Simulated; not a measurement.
# Li on W(110), under the top layer, both faces: core shifts and d bands

Wanted: the photoemission signature of Li on W(110), under the top layer, both faces. Spin–orbit coupling is left out of the bands throughout.

Calculated with an electronic-structure code; DFT, PBE, plane-wave PAW, default files, scalar-relativistic, in the first sound run; inputs show where later runs differ.

## Step 1: Set-up

The cell holds 5 atoms: 5 W. Cell: a = 3.170 Å, b = 2.745 Å, c = 22.966 Å, α = 90.0°, β = 90.0°, γ = 54.7°. It derives from W. Vacuum lies along c.

## Step 2: The clean face

The clean face is the reference for what the added atoms change.

The input, input.yaml:

```yaml
crystal:
  lattice:
    - [3.17, 0.0, 0.0]
    - [1.585, 2.2415284964, 0.0]
    - [0.0, 0.0, 22.9661139854]
  atoms:
    - { symbol: W, position: [0.0, 0.0, 0.695203115] }
    - { symbol: W, position: [0.5, 0.0, 0.597601558] }
    - { symbol: W, position: [0.0, 0.0, 0.5] }
    - { symbol: W, position: [0.5, 0.0, 0.402398442] }
    - { symbol: W, position: [0.0, 0.0, 0.304796885] }
kpoints:
  mp_grid: { grid: [18, 18, 1] }
scf:
  occupations: { method: fermi_dirac, width: 0.05 }
  n_extra_bands: 12
hamiltonian:
  xc: pbe
  pseudopotentials: { kind: paw }
output:
  forces: true
  write_potential: true
  volumetric_format: []
  dos:
    projected: true
    de: 0.05
    e_range: [-30, 12]
    method: { smearing: { sigma: 0.1, scheme: gaussian } }
relax:
  f_tol: 0.03
  max_steps: 50
  constraints: [{ sites: [2] }]
```

Command:

```sh
$ dft run input.yaml --threads 4 --pin off --max-ram 14336MiB --backend cpu --events-out ev --progress --plain --runs-dir out
```

Numbers of over 12 decimals in the logs are rounded to 6 here.

Log:

```text
scf.n_extra_bands = 12 over 35 filled bands (N_el = 70.0): the run solves 47 bands
Engine: dft, aarch64-unknown-linux-gnu
Pseudopotentials: kind: paw
Pseudopotential: W, paw, valence charge 14, recommended cutoff 420 eV (normal), W.paw
Functional definition: PBE
  parameter kappa = 0.804
  parameter beta = 0.066725
  exchange = pbe_x(kappa = kappa, mu = beta*pi^2/3)
  correlation = pbe_c(beta = beta)
Crystal: 5 atoms, lattice volume = 163.189 Å³
Basis set: ecut = 420 eV, 3235 PW (Γ), exchange–correlation on 48×40×320 points (8 copies of the dense FFT grid, shifted against one another)
Bands: 47, of which v1, the nominal top of the filled ones, is band 35 counted from 1 (34 counted from 0)
Symmetry: 8 space group operations
Space group: Cmmm (ITA 65), of the structure as read, at distance tolerance 5.5e-5 Å
k-points: 91 of 324
Non-local potential: W, projectors of the file, l = 0: 3, l = 1: 2, l = 2: 2, l = 3: 1
PAW form: soft (Blöchl's): semilocal exchange-correlation on the pseudo side does not see the compensation charge
PAW one-centre angular grid: W, 590 points (default); XC on 64 Gauss nodes
Initial density: superposition of atomic densities (neutral atoms: chi_scale 0, normalization atom), corrected by the library's trained network
Initial wavefunctions: pseudopotential atomic-orbital guess
Functional: x = pbe(κ = 0.804, μ = 0.219515), c = pbe(β = 0.066725)
SCF iter   1: F=—  HF=-51921.220303 eV  |F-HF|=—  |Δ(HF+E_count)|=         —  Δρ=7.25e-3  dr2=1.10e0  ethr=1.77e-3  ⟨swp⟩=7.1  Hψ=18781  notcnv=0  defer=65
preconditioner: auto → LDOS  [metal: Δε(μ)=0.007 eV  Ē_g=5.544 eV  σ=0.050 eV  W_gap=0.03  n_scr=16 (ndim 8)  ℏωp=15.9 eV  f_vac=0.442  D(μ)=3.64/eV (n_scr^D=14)  β→1.0]
SCF iter   2: F=—  HF=-51921.186832 eV  |F-HF|=—  |Δ(HF+E_count)|=   3.35e-2  Δρ=2.32e-3  dr2=5.47e-2  ethr=1.58e-3  ⟨swp⟩=1.4  Hψ=5072  notcnv=0  defer=116
SCF iter   3: F=—  HF=-51921.183239 eV  |F-HF|=—  |Δ(HF+E_count)|=   3.59e-3  Δρ=4.05e-4  dr2=1.53e-3  ethr=7.81e-5  ⟨swp⟩=2.1  Hψ=5888  notcnv=0  defer=242
SCF iter   4: F=—  HF=-51921.183265 eV  |F-HF|=—  |Δ(HF+E_count)|=   2.62e-5  Δρ=8.78e-5  dr2=2.30e-5  ethr=2.19e-6  ⟨swp⟩=2.0  Hψ=5394  notcnv=0  defer=241
iter 5 did not close the SCF: its close was put off for the readings that it lacked (scf_convergence_deferred on its scf_iter line)
SCF iter   5: F=-51921.183266 eV  HF=-51921.183269 eV  |F-HF|=2.56e-6  |Δ(HF+E_count)|=   3.77e-6  Δρ=3.92e-5  dr2=5.07e-6  ethr=3.29e-8  ⟨swp⟩=3.3  Hψ=7839  notcnv=0  defer=241
SCF iter   6: F=-51921.183269 eV  HF=-51921.183269 eV  |F-HF|=1.49e-7  |Δ(HF+E_count)|=   1.28e-7  Δρ=8.24e-6  dr2=2.26e-7  ethr=7.24e-9  ⟨swp⟩=16.2  Hψ=40232  notcnv=0
SCF 1 converged in 6 iterations: F = -51921.183269 eV  dr2 = 2.26e-7
  greatest PAW one-centre occupation: 1.000 electrons in one spin orbital (limit 2), on the W atom at site 4 (counted from 0), in its partial waves of l = 0
relax step   1: F+E_penalty+E_count = -51921.18326927 eV  Δ(F+E_penalty+E_count) = +0.000e0 eV  max|allowed force component| = 6.344e-1 eV/Å  Δτ_max = 0.0000 Å  (6 SCF iters, dr2 threshold 2.25e-5 eV, accepted)
Initial density: handed on by an earlier stage of this run
Initial wavefunctions: those handed on with the density
iter 1 solved again at ethr=1.22e-3 eV; its pass at ethr=3.10e-3 eV (dr2=8.51e-1 eV) is discarded
SCF iter   1: F=—  HF=-51921.190021 eV  |F-HF|=—  |Δ(HF+E_count)|=         —  Δρ=1.25e-2  dr2=8.77e-1  ethr=1.22e-3  ⟨swp⟩=1.4  Hψ=16089  notcnv=0  defer=161
preconditioner: auto → LDOS  [metal: Δε(μ)=0.020 eV  Ē_g=5.700 eV  σ=0.050 eV  W_gap=0.10  n_scr=16 (ndim 8)  ℏωp=15.9 eV  f_vac=0.449  D(μ)=3.63/eV (n_scr^D=14)  β→1.0]
SCF iter   2: F=—  HF=-51921.146211 eV  |F-HF|=—  |Δ(HF+E_count)|=   4.38e-2  Δρ=8.41e-3  dr2=4.78e-1  ethr=1.22e-3  ⟨swp⟩=3.6  Hψ=9095  notcnv=0  defer=185
SCF iter   3: F=—  HF=-51921.068493 eV  |F-HF|=—  |Δ(HF+E_count)|=   7.77e-2  Δρ=1.51e-3  dr2=1.08e-2  ethr=6.83e-4  ⟨swp⟩=2.6  Hψ=7323  notcnv=0  defer=274
SCF iter   4: F=—  HF=-51921.067491 eV  |F-HF|=—  |Δ(HF+E_count)|=   1.00e-3  Δρ=4.41e-4  dr2=4.29e-4  ethr=1.54e-5  ⟨swp⟩=2.8  Hψ=7169  notcnv=0  defer=275
SCF iter   5: F=—  HF=-51921.067582 eV  |F-HF|=—  |Δ(HF+E_count)|=   9.05e-5  Δρ=1.06e-4  dr2=3.14e-5  ethr=6.13e-7  ⟨swp⟩=2.4  Hψ=6153  notcnv=0  defer=275
SCF iter   6: F=-51921.067597 eV  HF=-51921.067596 eV  |F-HF|=7.05e-7  |Δ(HF+E_count)|=   1.44e-5  Δρ=2.75e-5  dr2=1.81e-6  ethr=3.59e-8  ⟨swp⟩=19.7  Hψ=44550  notcnv=0
SCF 2 converged in 6 iterations: F = -51921.067597 eV  dr2 = 1.81e-6
  Residual-converged pass: ⟨swp⟩=1.0  Hψ=4643  notcnv=0  max |occ|·‖R‖ = 7.1e-9 eV (tolerance 1.0e-8 eV)  dr2=1.81e-6  dr2_onsite=2.44e-8  max |Δocc| = 3.2e-10
  greatest PAW one-centre occupation: 1.000 electrons in one spin orbital (limit 2), on the W atom at site 2 (counted from 0), in its partial waves of l = 0
relax step   2: F+E_penalty+E_count = -51921.06759714 eV  Δ(F+E_penalty+E_count) = +1.157e-1 eV  max|allowed force component| = 1.502e0 eV/Å  Δτ_max = 0.1068 Å  (6 SCF iters, dr2 threshold 2.52e-5 eV, rejected (line search))
iter 1 solved again at ethr=4.47e-4 eV; its pass at ethr=3.10e-3 eV (dr2=3.13e-1 eV) is discarded
SCF iter   1: F=—  HF=-51921.255303 eV  |F-HF|=—  |Δ(HF+E_count)|=         —  Δρ=7.55e-3  dr2=3.11e-1  ethr=4.47e-4  ⟨swp⟩=2.0  Hψ=14583  notcnv=0  defer=253
preconditioner: auto → LDOS  [metal: Δε(μ)=0.005 eV  Ē_g=5.589 eV  σ=0.050 eV  W_gap=0.02  n_scr=16 (ndim 8)  ℏωp=15.9 eV  f_vac=0.444  D(μ)=3.94/eV (n_scr^D=14)  β→1.0]
SCF iter   2: F=—  HF=-51921.237124 eV  |F-HF|=—  |Δ(HF+E_count)|=   1.82e-2  Δρ=4.86e-3  dr2=1.47e-1  ethr=4.44e-4  ⟨swp⟩=3.6  Hψ=8651  notcnv=0  defer=255
SCF iter   3: F=—  HF=-51921.213273 eV  |F-HF|=—  |Δ(HF+E_count)|=   2.39e-2  Δρ=9.47e-4  dr2=4.79e-3  ethr=2.10e-4  ⟨swp⟩=2.5  Hψ=6864  notcnv=0  defer=272
SCF iter   4: F=—  HF=-51921.212669 eV  |F-HF|=—  |Δ(HF+E_count)|=   6.04e-4  Δρ=2.60e-4  dr2=1.96e-4  ethr=6.85e-6  ⟨swp⟩=2.5  Hψ=6549  notcnv=0  defer=263
SCF iter   5: F=—  HF=-51921.212704 eV  |F-HF|=—  |Δ(HF+E_count)|=   3.51e-5  Δρ=6.19e-5  dr2=1.26e-5  ethr=2.79e-7  ⟨swp⟩=2.3  Hψ=6403  notcnv=0  defer=263
SCF iter   6: F=—  HF=-51921.212766 eV  |F-HF|=—  |Δ(HF+E_count)|=   6.16e-5  Δρ=1.52e-5  dr2=7.76e-7  ethr=1.81e-8  ⟨swp⟩=2.2  Hψ=5903  notcnv=0  defer=263
SCF iter   7: F=—  HF=-51921.212766 eV  |F-HF|=—  |Δ(HF+E_count)|=   5.32e-7  Δρ=6.04e-6  dr2=1.29e-7  ethr=1.43e-10  ⟨swp⟩=18.0  Hψ=36439  notcnv=0
SCF iter   8: F=-51921.212766 eV  HF=-51921.212766 eV  |F-HF|=7.71e-10  |Δ(HF+E_count)|=   1.08e-8  Δρ=1.32e-6  dr2=3.01e-9  ethr=1.43e-10  ⟨swp⟩=11.9  Hψ=29322  notcnv=0
SCF 3 converged in 8 iterations: F = -51921.212766 eV  dr2 = 3.01e-9
relax step   3: F+E_penalty+E_count = -51921.21276647 eV  Δ(F+E_penalty+E_count) = -2.950e-2 eV  max|allowed force component| = 1.322e-1 eV/Å  Δτ_max = 0.0520 Å  (8 SCF iters, accepted)
[...]
relax step   4: F+E_penalty+E_count = -51921.21457203 eV  Δ(F+E_penalty+E_count) = -1.806e-3 eV  max|allowed force component| = 2.086e-2 eV/Å  Δτ_max = 0.0222 Å  (6 SCF iters, dr2 threshold 1.09e-6 eV, accepted)
iter 1 solved again at ethr=8.51e-11 eV; its pass at ethr=3.10e-3 eV (dr2=5.96e-8 eV) is discarded
SCF iter   1: F=—  HF=-51921.214598 eV  |F-HF|=—  |Δ(HF+E_count)|=         —  Δρ=4.42e-6  dr2=5.92e-8  ethr=8.51e-11  ⟨swp⟩=1.0  Hψ=10738  notcnv=0
preconditioner: auto → LDOS  [metal: Δε(μ)=0.009 eV  Ē_g=5.567 eV  σ=0.050 eV  W_gap=0.04  n_scr=16 (ndim 8)  ℏωp=15.9 eV  f_vac=0.444  D(μ)=4.00/eV (n_scr^D=14)  β→1.0]
SCF iter   2: F=-51921.214572 eV  HF=-51921.214572 eV  |F-HF|=1.54e-8  |Δ(HF+E_count)|=   2.59e-5  Δρ=2.38e-6  dr2=2.35e-8  ethr=8.45e-11  ⟨swp⟩=12.5  Hψ=31161  notcnv=0
SCF 5 converged in 2 iterations: F = -51921.214572 eV  dr2 = 2.35e-8
relax step   5: F+E_penalty+E_count = -51921.21457205 eV  Δ(F+E_penalty+E_count) = -2.019e-8 eV  max|allowed force component| = 2.106e-2 eV/Å  Δτ_max = 0.0000 Å  (2 SCF iters, accepted)
NSCF: frozen V_eff on 91 k-points
the band table was solved once a step of the walk had ended and its energy, with any forces and stress, was formed, with the checks that follow a solve (20222 applications of the Hamiltonian). They found nothing against the state; the energy, forces and stress were not computed again (output.eigenvalues in the input reference)
WARN: The output density's exchange-correlation potential varies sharply where the density is thin. Do not read a vacuum level from v_tot or v_xc, or from such a field of the output density. On a cell that repeats whose density bears no net charge and no dipole along the vacuum's axis use v_es (v_loc + v_h of the components); under efield.dipole_correction with no amplitude use v_es + v_field, which holds any externa [...]
SCF converged after 2 iterations
Free energy (F): -51921.214572 eV
Harris-Foulkes:  -51921.214572 eV  (|F-HF|=1.54e-8)
Internal energy: -51921.182541 eV  (E = F + TS)
E sigma→0 (E₀):  -51921.198557 eV
Entropy (-TS):   -0.032031 eV (-6.406 meV/atom)
Fermi energy:    8.606696 eV
--- Per-component energies (eV) ---
  E_band       = -1378.914896
  E_kinetic    = 2242.369091
  E_local      = -67388.494280  (includes V_loc(G=0)·N_el)
  E_nonlocal   = 4.816599
  E_hartree    = 32787.573174
  E_xc         = -1330.312633
  E_vxc        = -1188.144686  (∫ρ·V_xc dr)
  E_paw        = -42812.352827  (= ΣΔE_a)
  E_vpaw       = -624.597665  (= ΣTr[D̂ρ^β])
  E_aug_tail   = -0.000295  (compensation charges beyond the density's cutoff)
  E_ewald      = 24575.218628
  E_smearing   = -0.032031  (= −TS)
  E_closure    = 0.000000  (closes the sum)
  Σ components = -51921.214572   (vs F -51921.214572, Δ=0.00e0)
--- Forces (eV/Å), atoms counted from 1 ---
  atom   1  W      0.00000000    -0.00000000    -0.02106219
  atom   2  W      0.00000000    -0.00000000    -0.01708899
  atom   3  W      0.00000000     0.00000000     0.00000000
  atom   4  W     -0.00000000     0.00000000     0.01708899
  atom   5  W     -0.00000000     0.00000000     0.02106219
  max |Σ_I F_I| component: 3.47e-18 eV/Å
--- Band table (eV; the first three rows and the last of 91) ---
  k-point 0: bands = [... 31 lower, 7.2487, 7.3495, 7.4023, 7.7301, 8.4932, 8.6606, 9.2207, 10.2282, ... 8 higher]
  k-point 1: bands = [... 31 lower, 7.3792, 7.3909, 7.4024, 7.6627, 8.2724, 8.5977, 8.8075, 9.7728, ... 8 higher]
  k-point 2: bands = [... 31 lower, 7.3580, 7.4694, 7.6722, 7.7739, 7.8070, 8.0281, 8.4487, 9.0769, ... 8 higher]
  k-point 90: bands = [... 31 lower, 6.8769, 7.0043, 7.3974, 7.6572, 7.9861, 8.8999, 9.9939, 10.1127, ... 8 higher]
--- Relaxed structure (5 steps of the walk, 4 accepted, 0 SCFs on fresh bases) ---
  F+E_penalty+E_count = -51921.21457205 eV   max|allowed force component| = 2.106e-2 eV/Å
  atoms:
    - { symbol: W, position: [5.214871220941884e-19, 0.0, 0.693906] }
    - { symbol: W, position: [0.500000, 0, 0.598768] }
    - { symbol: W, position: [0.0, 0.0, 0.5] }
    - { symbol: W, position: [0.500000, 0, 0.401232] }
    - { symbol: W, position: [-5.214871220941884e-19, 0, 0.306094] }
```

Elapsed: 45 s, on 4 threads of Arm Neoverse V1, shared host; peak memory 0.89 GiB.

Step by step:

```tsv
step	energy less that of the first step (eV)	largest force component (eV/Å)
1	0.0000	0.6344
2	0.1157	1.5020
3	-0.0295	0.1322
4	-0.0313	0.0209
5	-0.0313	0.0211
```

Relaxation step 2 was tried and not accepted.

Forces are held to the 8 operations that the run works with; a distortion that breaks them can't arise in this run.

The atoms that moved most (Å):

```tsv
atom	dx	dy	dz	length
W5	0.000	0.000	0.030	0.030
W1	0.000	0.000	-0.030	0.030
W2	0.000	0.000	0.027	0.027
W4	0.000	0.000	-0.027	0.027
```

The relaxed structure:

```cif
data_structure
_symmetry_space_group_name_H-M 'P 1'
_symmetry_Int_Tables_number 1
_cell_length_a 3.1700
_cell_length_b 2.7453
_cell_length_c 22.9661
_cell_angle_alpha 90.000
_cell_angle_beta 90.000
_cell_angle_gamma 54.736
_cell_volume 163.19
loop_
_atom_site_label
_atom_site_type_symbol
_atom_site_fract_x
_atom_site_fract_y
_atom_site_fract_z
_atom_site_occupancy
W1 W 0.00000 0.00000 0.69391 1
W2 W 0.50000 0.00000 0.59877 1
W3 W 0.00000 0.00000 0.50000 1
W4 W 0.50000 0.00000 0.40123 1
W5 W 0.00000 0.00000 0.30609 1
```

This step gave:

```yaml
free_energy: -51921.2146 eV
energy_at_zero_smearing: -51921.1986 eV
smearing_term_ts: 0.03203 eV
fermi_energy: 8.607 eV
symmetry_operations: 8
zero_of_energy: Fermi level
share_of_occupied_states_in_no_projected_shell: 0.0224 of the occupied states in the window
dos_at_the_fermi_level: 3.967 states/eV/cell
work_function_upper_face: 4.811 eV
work_function_lower_face: 4.811 eV
```

This run's widths, added to any smearing of the DOS itself: Gaussian 0.3 eV, Lorentzian 0.1 eV plus 0.05 an eV of depth. Table of intensity by binding energy, zero at the Fermi level; values in % of the maximum within 13 eV:

```tsv
binding energy (eV)	21.2 eV	40.8 eV	400 eV	1486.7 eV	5950 eV
-1	1.34	1.43	1.41	1.35	1.40
0	23.7	26.0	24.7	23.5	24.3
1	50.8	56.2	53.3	50.5	52.3
2	83.6	87.1	85.9	83.7	85.5
3	99.3	99.7	99.4	99.3	99.3
4	43.0	42.8	44.9	43.7	45.1
5	44.0	42.1	49.6	46.6	50.8
6	18.4	17.1	24.9	21.3	26.1
7	3.36	3.20	7.24	4.97	7.89
8	1.26	1.22	3.82	2.31	4.25
9	0.628	0.615	1.79	1.11	1.99
10	0.398	0.391	0.612	0.487	0.649
```

Maxima picked by a test of local sharpness, so broad peaks and shoulders can be missing; peaks within 0.45 eV of a curve's cut are left out. Valence peaks, by row:

```tsv
photon energy (eV)	binding energy (eV)	height (% of the maximum within 13 eV)	main shell	its share (%)
21.2	4.5	57.72	W 5d	99.71
21.2	3.05	100	W 5d	99.76
21.2	1.8	87.31	W 5d	99.49
40.8	4.5	57.1	W 5d	99.81
40.8	3	100	W 5d	99.89
40.8	1.75	93.21	W 5d	99.78
400	4.5	62.15	W 5d	91.21
400	3.05	100	W 5d	98.24
400	1.8	89.99	W 5d	94.89
1487	4.5	59.59	W 5d	96.26
1487	3.05	100	W 5d	99.22
1487	1.8	87.12	W 5d	97.71
5950	4.55	62.78	W 5d	89.89
5950	3.05	100	W 5d	97.89
5950	1.8	89.12	W 5d	93.89
```

The planar mean, electrostatic potential oscillates, so the rows of the table below give means over windows of 2.15 Å about each position, cut where the curve ends. Its maxima inside the range that stand out by 2 % of the span (Å: eV): 8.2: -3.38, 10.3: -2.55, 12.6: -2.55, 14.8: -3.38. Its minima: 7.0: -21.7, 9.2: -22.3, 11.5: -22.2, 13.8: -22.3, 15.9: -21.7.

From the Fermi level. Table of planar mean, electrostatic potential by z; means over each step:

```tsv
z (Å)	planar mean, electrostatic potential (eV)
1.07	4.81
3.22	4.79
5.37	1.40
7.52	-12.7
9.67	-12.6
11.82	-12.7
13.97	-13.1
16.12	-12.2
18.27	4.14
20.42	4.81
22.57	4.81
```

The spectra weight each projected shell by its atomic cross section (Dirac–Hartree–Slater) and angular factor, for linear light with the analyser at 10° from the polarisation. Broadening, on top of any smearing of the DOS itself: a Gaussian of 0.3 eV and a Lorentzian of 0.1 eV plus 0.05 times the binding energy (full widths), Fermi edge at 300 K. Each atom is damped by exp[−depth/(λ cos θ)], θ = 45° from the normal, λ from the universal curve. Curves are cut 10 eV under the photon energy, above any shell that the free atom's threshold puts out of reach, or at the lower edge of the window: 10.9 eV at 21.2 eV, 10.9 eV at 40.8 eV, 10.9 eV at 400 eV, 10.9 eV at 1486.7 eV and 10.9 eV at 5950 eV. Dipole terms alone, which is rough above 3 keV; no background, satellites or final-state effects.

How the area divides among the shells (%):

```tsv
shell	21.2 eV	40.8 eV	400 eV	1486.7 eV	5950 eV
W 6s	0.1	0.1	8.5	3.6	9.6
W 5d	99.5	99.8	91.1	96.1	89.7
```

At the Fermi level the DOS is 3.97 states/eV a cell, and on the broadened curves W 5d holds 82 % of the total there.

(Part 1 of 4 ends here.)

[Logs are printed without paths, hosts, clocks, repeated set-up lines and the standing remarks that a program may print on its own settings, such as how far it seeks lower states.]

[Hosts, paths, dates, database ids (printed as entryN), source tags and the programs' standing remarks are cut or masked in the printed files.]

[Maps of the electrostatic potential energy from the program leave out the sawtooth potential of an applied field or a dipole correction, so their vacuum need not be flat; work functions include it.]
